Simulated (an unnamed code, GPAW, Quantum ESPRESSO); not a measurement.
# Graphene with a H2 pair in every 8 sites: bands and core levels, part 3 of 9

Wanted: the XPS lines and the band structure of graphene with a H2 pair in every 8 sites.

unnamed code, Quantum ESPRESSO 7.5 and GPAW 26.7.0; DFT, LDA, plane-wave PAW, default files, scalar-relativistic (the session's first sound run).

So far, gap on the k-mesh (eV): step 3 (relaxation) 0.568.

## Step 4: Bands, DOS and potential

The main run: bands along the zone's path, the projected DOS and the planar potential. The cell holds 4 small cells, so the bands are unfolded.

Contents of input.yaml:

```yaml
crystal:
  lattice:
    - [4.934, 0.0, 0.0]
    - [-2.467, 4.2729693423, 0.0]
    - [0.0, 0.0, 16.7779519778]
  atoms:
    - { symbol: H, position: [0.3070823689, 0.6152275284, 0.5857325384], spin: 0.3 }
    - { symbol: C, position: [0.6661075748, 0.3334009901, 0.5015076363] }
    - { symbol: C, position: [0.3324867285, 0.160677222, 0.4980597293], spin: 0.3 }
    - { symbol: C, position: [0.1663573874, 0.8393693393, 0.5027249936], spin: 0.3 }
    - { symbol: C, position: [0.1690534811, 0.3392884596, 0.4806985259], spin: 0.3 }
    - { symbol: C, position: [0.8327338761, 0.6666555182, 0.4992786324], spin: 0.3 }
    - { symbol: C, position: [0.8270082766, 0.1606849854, 0.4980520777], spin: 0.3 }
    - { symbol: C, position: [0.3298046285, 0.6607798161, 0.520087988], spin: 0.3 }
    - { symbol: C, position: [0.671831487, 0.8393754776, 0.5027164882], spin: 0.3 }
    - { symbol: H, position: [0.191919296, 0.3849409054, 0.4150558032], spin: 0.3 }
magnetization:
  spin_polarized: true
kpoints:
  mp_grid: { grid: [12, 12, 1] }
scf:
  occupations: { method: fermi_dirac, width: 0.03 }
  n_extra_bands: 10
hamiltonian:
  xc: lda
  pseudopotentials: { kind: paw }
output:
  forces: true
  write_potential: true
  volumetric_format: []
  efg: { contact_densities: true }
  dos:
    projected: true
    de: 0.05
    e_range: [-30, 12]
    method: { smearing: { sigma: 0.15, scheme: gaussian } }
  eigenstates:
    kpoints:
      - [-0.33333333, -0.33333333, 0.0]
      - [-0.36666667, -0.36666667, 0.0]
      - [-0.4, -0.4, 0.0]
      - [-0.43333333, -0.43333333, 0.0]
      - [-0.46666667, -0.46666667, 0.0]
      - [0.5, 0.5, 0.0]
      # [... 39 more points ...]
      - [-0.26666667, -0.46666667, 0.0]
      - [-0.3, -0.4, 0.0]
    e_range: [-10.0, 5.0]
    unfold: { supercell_matrix: [[2, 0, 0], [0, 2, 0], [0, 0, 1]] }
efield:
  axis: 3
  dipole_correction: true
```

On the command line:

```sh
$ dft run input.yaml --threads 8 --pin off --max-ram 22528MiB --backend cpu --events-out ev --progress --plain --runs-dir out
```

Numbers of over 12 decimals in the logs are rounded to 6 here.

Output:

```text
[...]
Crystal: 10 atoms, lattice volume = 353.727 Å³
Basis set: ecut = 420 eV, 6951 PW (Γ)
Bands: 27, of which v1, the nominal top of the filled ones, is band 17 counted from 1 (16 counted from 0)
Symmetry: 1 space group operations
k-points: 74 of 144 (time reversal used)
[...]
Starting moments: Σ|m| = 2.7 μB on 9 of 10 sites
[...]
SCF iter   1: F=—  HF=-1979.250708 eV  |F-HF|=—  |Δ(HF+E_count)|=         —  Δρ=3.82e-2 (↑2.77e-2 ↓3.82e-2)  dr2=1.40e1  dr2_m=4.13e-1  M=0.030 μB ∫|m|=0.156 μB  β_m=0.30  ethr=3.10e-3  p=-0.000 e·Å  D=-6.43e-8 V/Å  ΔV_dip=0.00 eV  dr2_dipole=1.63e-8  V_vac-E_F(+/−)=8.47/8.47 eV  ⟨swp⟩=10.1  Hψ=25462  notcnv=0  defer=1
[...]
SCF iter   2: F=—  HF=-1975.654329 eV  |F-HF|=—  |Δ(HF+E_count)|=    3.60e0  Δρ=2.42e-2 (↑1.70e-2 ↓2.42e-2)  dr2=4.86e0  dr2_m=2.09e-1  M=0.014 μB ∫|m|=0.117 μB  β_m=0.30  ethr=3.10e-3  p=-0.000 e·Å  D=-2.66e-5 V/Å  ΔV_dip=0.00 eV  dr2_dipole=2.50e-9  V_vac-E_F(+/−)=6.69/6.69 eV  ⟨swp⟩=3.0  Hψ=9225  notcnv=0  defer=629  κ⁻¹=1.0e0(r=1)
[...]
spin=Collinear: LDOS preconditioning applied to the charge; magnetization (m = ρ↑ − ρ↓) channel mixes plain (no charge-response kernel on spin).
SCF iter   3: F=—  HF=-1973.869681 eV  |F-HF|=—  |Δ(HF+E_count)|=    1.78e0  Δρ=7.91e-3 (↑6.73e-3 ↓7.91e-3)  dr2=1.36e-1  dr2_m=1.04e-1  M=0.004 μB ∫|m|=0.090 μB  β_m=0.30  ethr=3.10e-3  p=0.000 e·Å  D=1.36e-4 V/Å  ΔV_dip=-0.00 eV  dr2_dipole=2.61e-7  V_vac-E_F(+/−)=4.26/4.26 eV  ⟨swp⟩=4.6  Hψ=11315  notcnv=0  defer=684  κ⁻¹=5.7e-3(r=2)
[...]
SCF iter   8: F=—  HF=-1973.923202 eV  |F-HF|=—  |Δ(HF+E_count)|=   2.87e-3  Δρ=1.04e-3 (↑1.04e-3 ↓1.04e-3)  dr2=9.11e-6  dr2_m=3.50e-3  M=0.000 μB ∫|m|=0.029 μB  β_m=0.65  ethr=1.04e-7  p=0.000 e·Å  D=9.65e-6 V/Å  ΔV_dip=-0.00 eV  dr2_dipole=2.39e-12  V_vac-E_F(+/−)=4.22/4.22 eV  ⟨swp⟩=2.0  Hψ=6530  notcnv=0  defer=631
density mixer auto → msr1: gapped (density of states about μ 0.22 of a free-electron gas's, 38 screened modes)
SCF iter   9: F=—  HF=-1973.926295 eV  |F-HF|=—  |Δ(HF+E_count)|=   3.09e-3  Δρ=8.38e-5 (↑8.38e-5 ↓7.30e-5)  dr2=4.01e-6  dr2_m=1.93e-5  M=-0.000 μB ∫|m|=0.009 μB  β_m=0.80  ethr=2.68e-8  p=0.000 e·Å  D=1.15e-5 V/Å  ΔV_dip=-0.00 eV  dr2_dipole=7.04e-12  V_vac-E_F(+/−)=4.22/4.22 eV  ⟨swp⟩=4.2  Hψ=11249  notcnv=0  defer=631
[...]
SCF iter  16: F=-1973.926316 eV  HF=-1973.926316 eV  |F-HF|=1.75e-11  |Δ(HF+E_count)|=  5.68e-12  Δρ=1.20e-7 (↑9.26e-8 ↓1.20e-7)  dr2=5.04e-11  dr2_m=2.94e-11  M=-0.000 μB ∫|m|=0.000 μB  ethr=2.51e-12  p=0.000 e·Å  D=1.11e-5 V/Å  ΔV_dip=-0.00 eV  dr2_dipole=1.21e-12  V_vac-E_F(+/−)=4.22/4.22 eV  ⟨swp⟩=5.1  Hψ=20354  notcnv=0
SCF 1 converged in 16 iterations: F = -1973.926316 eV  dr2 = 5.04e-11
[...]
efield: sawtooth ramp at fractional position 0.9504 (kept from the solve that this one continues, or follows in the run), width 0.1000; the density the first Hamiltonian is built on has a dipole p = 0.000 e·Å; the dipole correction subtracts the counter field D = 1.11e-5 V/Å, which shifts the + side's vacuum level by -0.00 eV against the − side's; the planar-averaged density in the ramp window peaks in size at 7.9e-7 e/Å³
SCF converged after 16 iterations
Magnetization: -0.0000 μB (17.0000 up, 17.0000 down)
Absolute magnetization: 0.0000 μB (∫|ρ↑−ρ↓|, with the PAW one-centre terms)
[...]
Per-site moments (μB) at R_I (Å): [(2.3703207057632582e-8, 0.461360), (1.6937356768849007e-7, 0.587597), (2.1160860141964326e-7, 0.567366), (-4.3910362752226276e-7, 0.567366), (3.9928677363834214e-8, 0.461378), (1.6429041951177162e-7, 0.587597), (2.1211795684427582e-7, 0.567369), (3.654358888127256e-7, 0.461360), (-4.39139812311345e-7, 0.567369), (1.4691313101298378e-7, 0.461378)]
Free energy (F): -1973.926316 eV
[...]
Internal energy: -1973.926247 eV  (E = F + TS)
E sigma→0 (E₀):  -1973.926281 eV
Entropy (-TS):   -0.000070 eV (-0.007 meV/atom)
Fermi energy:    -1.935107 eV
Dipole field:    D = 0.000012 V/Å  (p = 0.000024 e·Å, saw-weighted, corrected)
Work function:   Φ+ = 4.2160 eV   Φ− = 4.2162 eV
[...]
--- Forces (eV/Å), atoms counted from 1 ---
  atom   1  H     -0.00086939    -0.00105378     0.00767983
  atom   2  C     -0.00021605    -0.03674233     0.00944067
  atom   3  C      0.00856008     0.01703612     0.00565151
  atom   4  C     -0.00987340    -0.01597970    -0.00509548
  atom   5  C      0.00085166     0.01070508     0.00822091
  atom   6  C      0.00053914     0.03673560    -0.01083044
  atom   7  C     -0.00837103     0.01642160     0.00602644
  atom   8  C     -0.00013146    -0.01090327    -0.00927399
  atom   9  C      0.01007853    -0.01585346    -0.00502141
  atom  10  H     -0.00056884    -0.00036377    -0.00686647
  max |Σ_I F_I| component: 6.84e-5 eV/Å
[...]
atom   1  H  V_zz =    +2.443342   η = 0.0004   by run symmetry: allowed
            electrostatic potential = -31.446003 V   contact ρ = 3.041336 e/Å³   contact ρ_s (e/Å³): all electrons +0.000000, valence +0.000000
  atom   2  C  V_zz =    +2.273402   η = 0.0252   by run symmetry: allowed
[...]
atom   3  C  V_zz =    +2.327970   η = 0.3756   by run symmetry: allowed
[...]
atom   4  C  V_zz =    +2.327773   η = 0.3755   by run symmetry: allowed
[...]
atom   5  C  V_zz =    +0.222106   η = 0.5767   by run symmetry: allowed
[...]
atom   6  C  V_zz =    +2.273287   η = 0.0251   by run symmetry: allowed
[...]
atom   7  C  V_zz =    +2.327862   η = 0.3755   by run symmetry: allowed
[...]
atom   8  C  V_zz =    +0.222302   η = 0.5774   by run symmetry: allowed
[...]
atom   9  C  V_zz =    +2.327952   η = 0.3753   by run symmetry: allowed
[...]
atom  10  H  V_zz =    +2.442708   η = 0.0004   by run symmetry: allowed
[...]
--- Band table (eV; the first three rows and the last of 148) ---
  k-point 0 ↑: bands = [... 13 lower, -4.7880, -4.4697, -4.1796, -2.5584, -1.5898, 0.2722, 1.0928, 1.6403, ... 6 higher]
  k-point 1 ↑: bands = [... 13 lower, -4.9311, -4.6097, -4.1315, -2.9660, -1.0895, 0.3142, 1.1365, 1.6962, ... 6 higher]
  k-point 2 ↑: bands = [... 13 lower, -5.3307, -4.8956, -4.1092, -3.5613, -0.2354, 0.4490, 1.2713, 1.8643, ... 6 higher]
  k-point 73 ↓: bands = [... 13 lower, -6.9141, -5.8905, -5.5611, -2.4093, -0.6551, 2.1349, 2.8556, 3.2861, ... 6 higher]
```

Run time: 67 s. Hardware: 8 threads of Arm Neoverse V1, shared host; peak memory 1.5 GiB.

Numbers from this step:

- free energy: -1973.9263 eV
- Fermi energy: -1.935 eV
- gap on the k-mesh: 0.3383 eV
- zero of energy: valence-band maximum
- share of occupied states in no projected shell: 0.0064 of the occupied states in the window
- ionisation potential, upper face: 4.402 eV
- upper vacuum level less the lowest empty level (Kohn–Sham affinity): 4.063 eV
- ionisation potential, lower face: 4.402 eV

A(k,E), total, spin up over k along the path and E. Zero: valence-band maximum.

Values in eV⁻¹, 12 rows by 16 columns, each cell a mean:
```
0.01 0.02 0.02 0.01 0.24 1.11 1.28 1.29 0.56 0.10 0.20 0.22 0.08 0.11 0.12 0.01
0.39 0.02 0.03 0.11 0.07 0.10 0.16 0.11 0.02 0.01 0.01 0.22 0.34 0.30 0.48 0.54
0.15 0.37 0.17 0.01 0.01 0.03 0.02 0.03 0.05 0.06 0.05 0.05 0.03 0.17 0.03 0.02
0.02 0.22 0.06 0.00 0.00 0.01 0.04 0.06 0.07 0.09 0.06 0.07 0.13 0.01 0.01 0.01
0.60 0.19 0.13 0.08 0.08 0.10 0.07 0.05 0.04 0.02 0.03 0.05 0.09 0.25 0.48 0.62
0.02 0.01 0.01 0.02 0.04 0.29 0.98 0.52 0.05 0.01 0.01 0.28 0.45 0.30 0.11 0.04
0.25 0.33 0.23 0.23 0.53 1.09 0.44 0.90 0.98 0.46 0.34 0.19 0.03 0.13 0.26 0.27
0.04 0.12 0.16 0.43 0.73 0.41 0.29 0.29 0.65 0.69 0.47 0.27 0.29 0.22 0.12 0.05
0.10 0.14 0.40 0.62 0.53 0.27 0.25 0.26 0.46 0.54 0.73 0.88 0.69 0.32 0.09 0.08
0.14 0.06 0.38 0.96 0.38 0.09 0.02 0.05 0.07 0.44 0.13 0.18 0.26 0.66 0.13 0.15
0.05 0.46 0.84 0.18 0.25 0.23 0.03 0.07 0.30 0.29 0.44 0.06 0.01 0.06 0.56 0.02
0.24 0.50 0.23 0.29 0.08 0.18 0.56 0.45 0.13 0.09 0.37 0.10 0.11 0.06 0.24 0.26
```
Columns: k along the path (Å⁻¹) from 0 to 4.02; rows upwards: E (eV) from -9.51 to 4.09.

A(k,E), total, spin dn over k along the path and E. Zero: valence-band maximum.

Values in eV⁻¹, 12 rows by 16 columns, each cell a mean:
```
0.01 0.02 0.02 0.01 0.24 1.11 1.28 1.29 0.56 0.10 0.20 0.22 0.08 0.11 0.12 0.01
0.39 0.02 0.03 0.11 0.07 0.10 0.16 0.11 0.02 0.01 0.01 0.22 0.34 0.30 0.48 0.54
0.15 0.37 0.17 0.01 0.01 0.03 0.02 0.03 0.05 0.06 0.05 0.05 0.03 0.17 0.03 0.02
0.02 0.22 0.06 0.00 0.00 0.01 0.04 0.06 0.07 0.09 0.06 0.07 0.13 0.01 0.01 0.01
0.60 0.19 0.13 0.08 0.08 0.10 0.07 0.05 0.04 0.02 0.03 0.05 0.09 0.25 0.48 0.62
0.02 0.01 0.01 0.02 0.04 0.29 0.98 0.52 0.05 0.01 0.01 0.28 0.45 0.30 0.11 0.04
0.25 0.33 0.23 0.23 0.53 1.09 0.44 0.90 0.98 0.46 0.34 0.19 0.03 0.13 0.26 0.27
0.04 0.12 0.16 0.43 0.73 0.41 0.29 0.29 0.65 0.69 0.47 0.27 0.29 0.22 0.12 0.05
0.10 0.14 0.40 0.62 0.53 0.27 0.25 0.26 0.46 0.54 0.73 0.88 0.69 0.32 0.09 0.08
0.14 0.06 0.38 0.96 0.38 0.09 0.02 0.05 0.07 0.44 0.13 0.18 0.26 0.66 0.13 0.15
0.05 0.46 0.84 0.18 0.25 0.23 0.03 0.07 0.30 0.29 0.44 0.06 0.01 0.06 0.56 0.02
0.24 0.50 0.23 0.29 0.08 0.18 0.56 0.45 0.13 0.09 0.37 0.10 0.11 0.06 0.24 0.26
```
Columns: k along the path (Å⁻¹) from 0 to 4.02; rows upwards: E (eV) from -9.51 to 4.09.

Peaks of A(k,E) at the labelled points: for each region the eleven nearest the zero at most, each over 6 % of that point's highest, less those above the energy where the solved bands run out; weight and spread sum the levels within three half widths or 0.3 eV, so near peaks share levels. Peaks of the spectral function:

```
point  weight on  E (eV)  A (1/eV)  weight near the peak  rms spread of levels (eV)
    K      total   -8.97     1.969                 0.317                          0
    K      total   -6.37     1.658                 0.416                      0.121
    K      total   -5.01     0.679                 0.105                          0
    K      total   -2.89     3.747                 0.591                          0
    K      total   -1.05     9.438                  1.49                          0
    K      total    2.11     8.013                 1.259                          0
    Γ      total   -8.73     7.982                 1.259                          0
    Γ      total   -5.67     1.074                 0.172                      0.014
    Γ      total   -5.07     2.973                  0.46                          0
    Γ      total   -4.73     3.994                 0.632                          0
    Γ      total   -2.67     11.09                 1.737                          0
    Γ      total   -2.35     10.61                  1.65                      0.022
    Γ      total   -0.43     1.284                 0.199                          0
    Γ      total    2.39      1.66                 0.256                          0
    Γ      total    3.21      9.97                 1.585                          0
    Γ      total    3.77     12.25                  1.92                          0
    M      total   -6.13      6.28                 0.984                          0
    M      total   -5.67     5.323                 0.855                      0.011
    M      total   -5.07     3.346                 0.515                          0
    M      total   -4.73     3.686                  0.58                          0
    M      total   -2.67     0.514                 0.071                          0
    M      total   -2.35     1.163                 1.082                      0.102
    M      total   -2.05     5.886                 1.082                      0.102
    M      total   -0.43     2.254                 0.353                          0
    M      total    0.53     1.429                 0.225                          0
    M      total    2.39     5.384                 0.863                          0
    M      total    3.21     1.166                 0.184                          0
```

Edge weights, by row:

```
state (among the solved points)  E (eV)    k1   k2  k3  weight
                    valence top  -0.288  0.25  0.5   0   0.386
                    valence top  -0.288  0.75  0.5   0   0.386
                    valence top  -0.288  0.25    0   0   0.114
                    valence top  -0.288  0.75    0   0   0.114
              conduction bottom   0.531     0  0.5   0   0.751
              conduction bottom   0.531   0.5  0.5   0   0.112
              conduction bottom   0.531   0.5    0   0   0.112
              conduction bottom   0.531     0    0   0   0.024
```

The DOS has structure finer than the step of the table below, so its rows give means over 1 eV, whole bins alone (the curve runs from -20.8 to 6.81 eV). Peaks (eV: height): total -5.8: 4.82, -4.9: 4.06, 4.8: 3.94, 6.1: 5.78; C 2p -8.3: 2.61, -5.8: 4.35, -4.9: 3.69, -3.1: 3.16; C 2s -18.7: 1.06, -17.8: 1.01, -15.3: 1.01, -13.9: 1.22; H 1s -5.8: 0.294, -2.8: 0.270, 4.4: 0.421, 5.9: 0.304.

The DOS by E, zero at the valence-band maximum; means over each step; values in states/eV/cell:

```
E (eV)  total    C 2p     C 2s    H 1s
   -20      0       0        0       0
   -19  0.530  0.0406    0.463  0.0201
   -18   1.24   0.260    0.922  0.0372
   -17   1.25   0.397    0.803  0.0275
   -16   1.30   0.497    0.758  0.0261
   -15   1.39   0.587    0.754  0.0300
   -14   1.50   0.631    0.825  0.0335
   -13  0.944   0.469    0.443  0.0236
   -12   1.55   0.989    0.503  0.0391
   -11   1.46   0.910    0.475  0.0576
   -10   1.49    1.05    0.347  0.0753
    -9   1.69    1.30    0.250   0.116
    -8   2.50    2.06    0.250   0.153
    -7   2.57    2.28    0.194  0.0741
    -6   3.83    3.46    0.145   0.194
    -5   3.41    3.07   0.0942   0.215
    -4   2.16    1.99   0.0501   0.116
    -3   2.69    2.47   0.0206   0.189
    -2  0.936   0.897  0.00471  0.0307
    -1  0.859   0.779  0.00771  0.0668
     0  0.771   0.688  0.00730  0.0664
     1  0.733   0.655  0.00817  0.0558
     2  0.887   0.787  0.00884  0.0625
     3   1.20   0.871   0.0236  0.0886
     4   2.46   0.883   0.0765   0.348
     5   3.26   0.655   0.0769   0.295
     6   4.71   0.923    0.152   0.277
```

This run's widths, added to any smearing of the DOS itself: Gaussian 0.2 eV, Lorentzian 0.1 eV plus 0.03 an eV of depth. Table of intensity by binding energy, zero at the valence-band maximum; values in % of the maximum within 13 eV:

```
binding energy (eV)  21.2 eV  150 eV  400 eV  1486.7 eV  5950 eV
                 -1    0.940    1.16   0.941      0.680    0.611
                  0     15.6    14.1    8.26       3.42     2.15
                  1     23.1    20.8    11.9       4.70     2.81
                  2     28.7    26.1    14.5       5.21     2.78
                  3     75.2    66.8    37.3       13.5     7.34
                  4     57.8    55.4    34.6       16.8     12.2
                  5     88.7    86.1    55.4       28.7     21.6
                  6     94.0    96.2    66.4       38.8     31.5
                  7     63.1    76.1    62.3       45.5     41.1
                  8     54.0    70.1    62.4       49.4     46.0
                  9     41.9    65.1    65.6       57.6     55.4
                 10     31.3    63.8    72.6       68.9     68.0
                 11     19.3    68.5    84.6       84.1     83.9
                 12        -    75.3    94.0       93.8     93.8
                 13        -    58.3    78.8       81.8     82.6
                 14        -    96.8     135        142      144
                 15        -    86.7     122        128      130
                 16        -    87.1     124        132      134
                 17        -    88.6     129        138      140
                 18        -    89.4     133        144      147
                 19        -    46.4    70.4       76.7     78.4
                 20        -    8.54    12.6       13.6     13.9
```

Maxima picked by a test of local sharpness, so broad peaks and shoulders can be missing; peaks within 0.45 eV of a curve's cut are left out. Valence peaks, by row, the first 40 of 62 rows:

```
photon energy (eV)  binding energy (eV)  height (% of the maximum within 13 eV)  main shell  its share (%)
              21.2                9.714                                   35.61        C 2p          88.18
              21.2                8.264                                   58.96        C 2p          90.44
              21.2                7.614                                   55.35        C 2p          93.14
              21.2                5.764                                     100        C 2p          94.07
              21.2                4.964                                   89.25        C 2p          93.74
              21.2                3.914                                   58.19        C 2p          94.89
              21.2                3.064                                   75.96        C 2p          93.92
              21.2                1.414                                   19.62        C 2p             94
              21.2               0.3643                                   38.19        C 2p          91.82
               150                17.81                                   89.74        C 2s           92.4
               150                16.46                                   88.02        C 2s          88.05
               150                15.86                                   87.73        C 2s          86.55
               150                15.21                                   88.43        C 2s          85.24
               150                14.51                                   90.23        C 2s          84.38
               150                13.86                                   98.53        C 2s          84.38
               150                11.76                                   79.99        C 2s           70.4
               150                9.814                                   66.08        C 2s          56.61
               150                9.014                                   65.27        C 2p          51.06
               150                8.264                                   76.57        C 2p          62.01
               150                7.664                                   70.44        C 2p          64.75
               150                5.814                                     100        C 2p          83.19
               150                4.964                                   86.54        C 2p          85.62
               150                3.064                                   67.73        C 2p          93.25
               400                17.91                                   133.2        C 2s          97.52
               400                15.86                                   124.6        C 2s          95.17
               400                15.21                                   124.4        C 2s          94.65
               400                14.51                                   126.1        C 2s           94.3
               400                13.86                                   137.7        C 2s           94.3
               400                11.76                                     100        C 2s          87.93
               400                9.914                                   73.41        C 2s             81
               400                9.064                                   66.24        C 2s           74.4
               400                8.264                                   68.41        C 2s          63.67
               400                7.664                                   61.27        C 2s          61.43
               400                7.014                                   62.41        C 2s          56.33
               400                5.864                                   67.22        C 2p          62.34
               400                4.964                                   55.67        C 2p          67.72
               400                3.064                                   37.94        C 2p           84.7
              1487                17.96                                   144.1        C 2s          99.42
              1487                15.86                                   132.2        C 2s          98.84
              1487                15.26                                   131.5        C 2s          98.72
```

(Part 3 of 9 ends here.)

[Logs are printed without paths, hosts, clocks, repeated set-up lines and the standing remarks that a program may print on its own settings, such as how far it seeks lower states.]

[Hosts, paths, dates, database ids (printed as entryN), source tags and the programs' standing remarks are cut or masked in the printed files.]

[Maps of the electrostatic potential energy from the unnamed code leave out the sawtooth potential of an applied field or a dipole correction, so their vacuum need not be flat; work functions include it.]
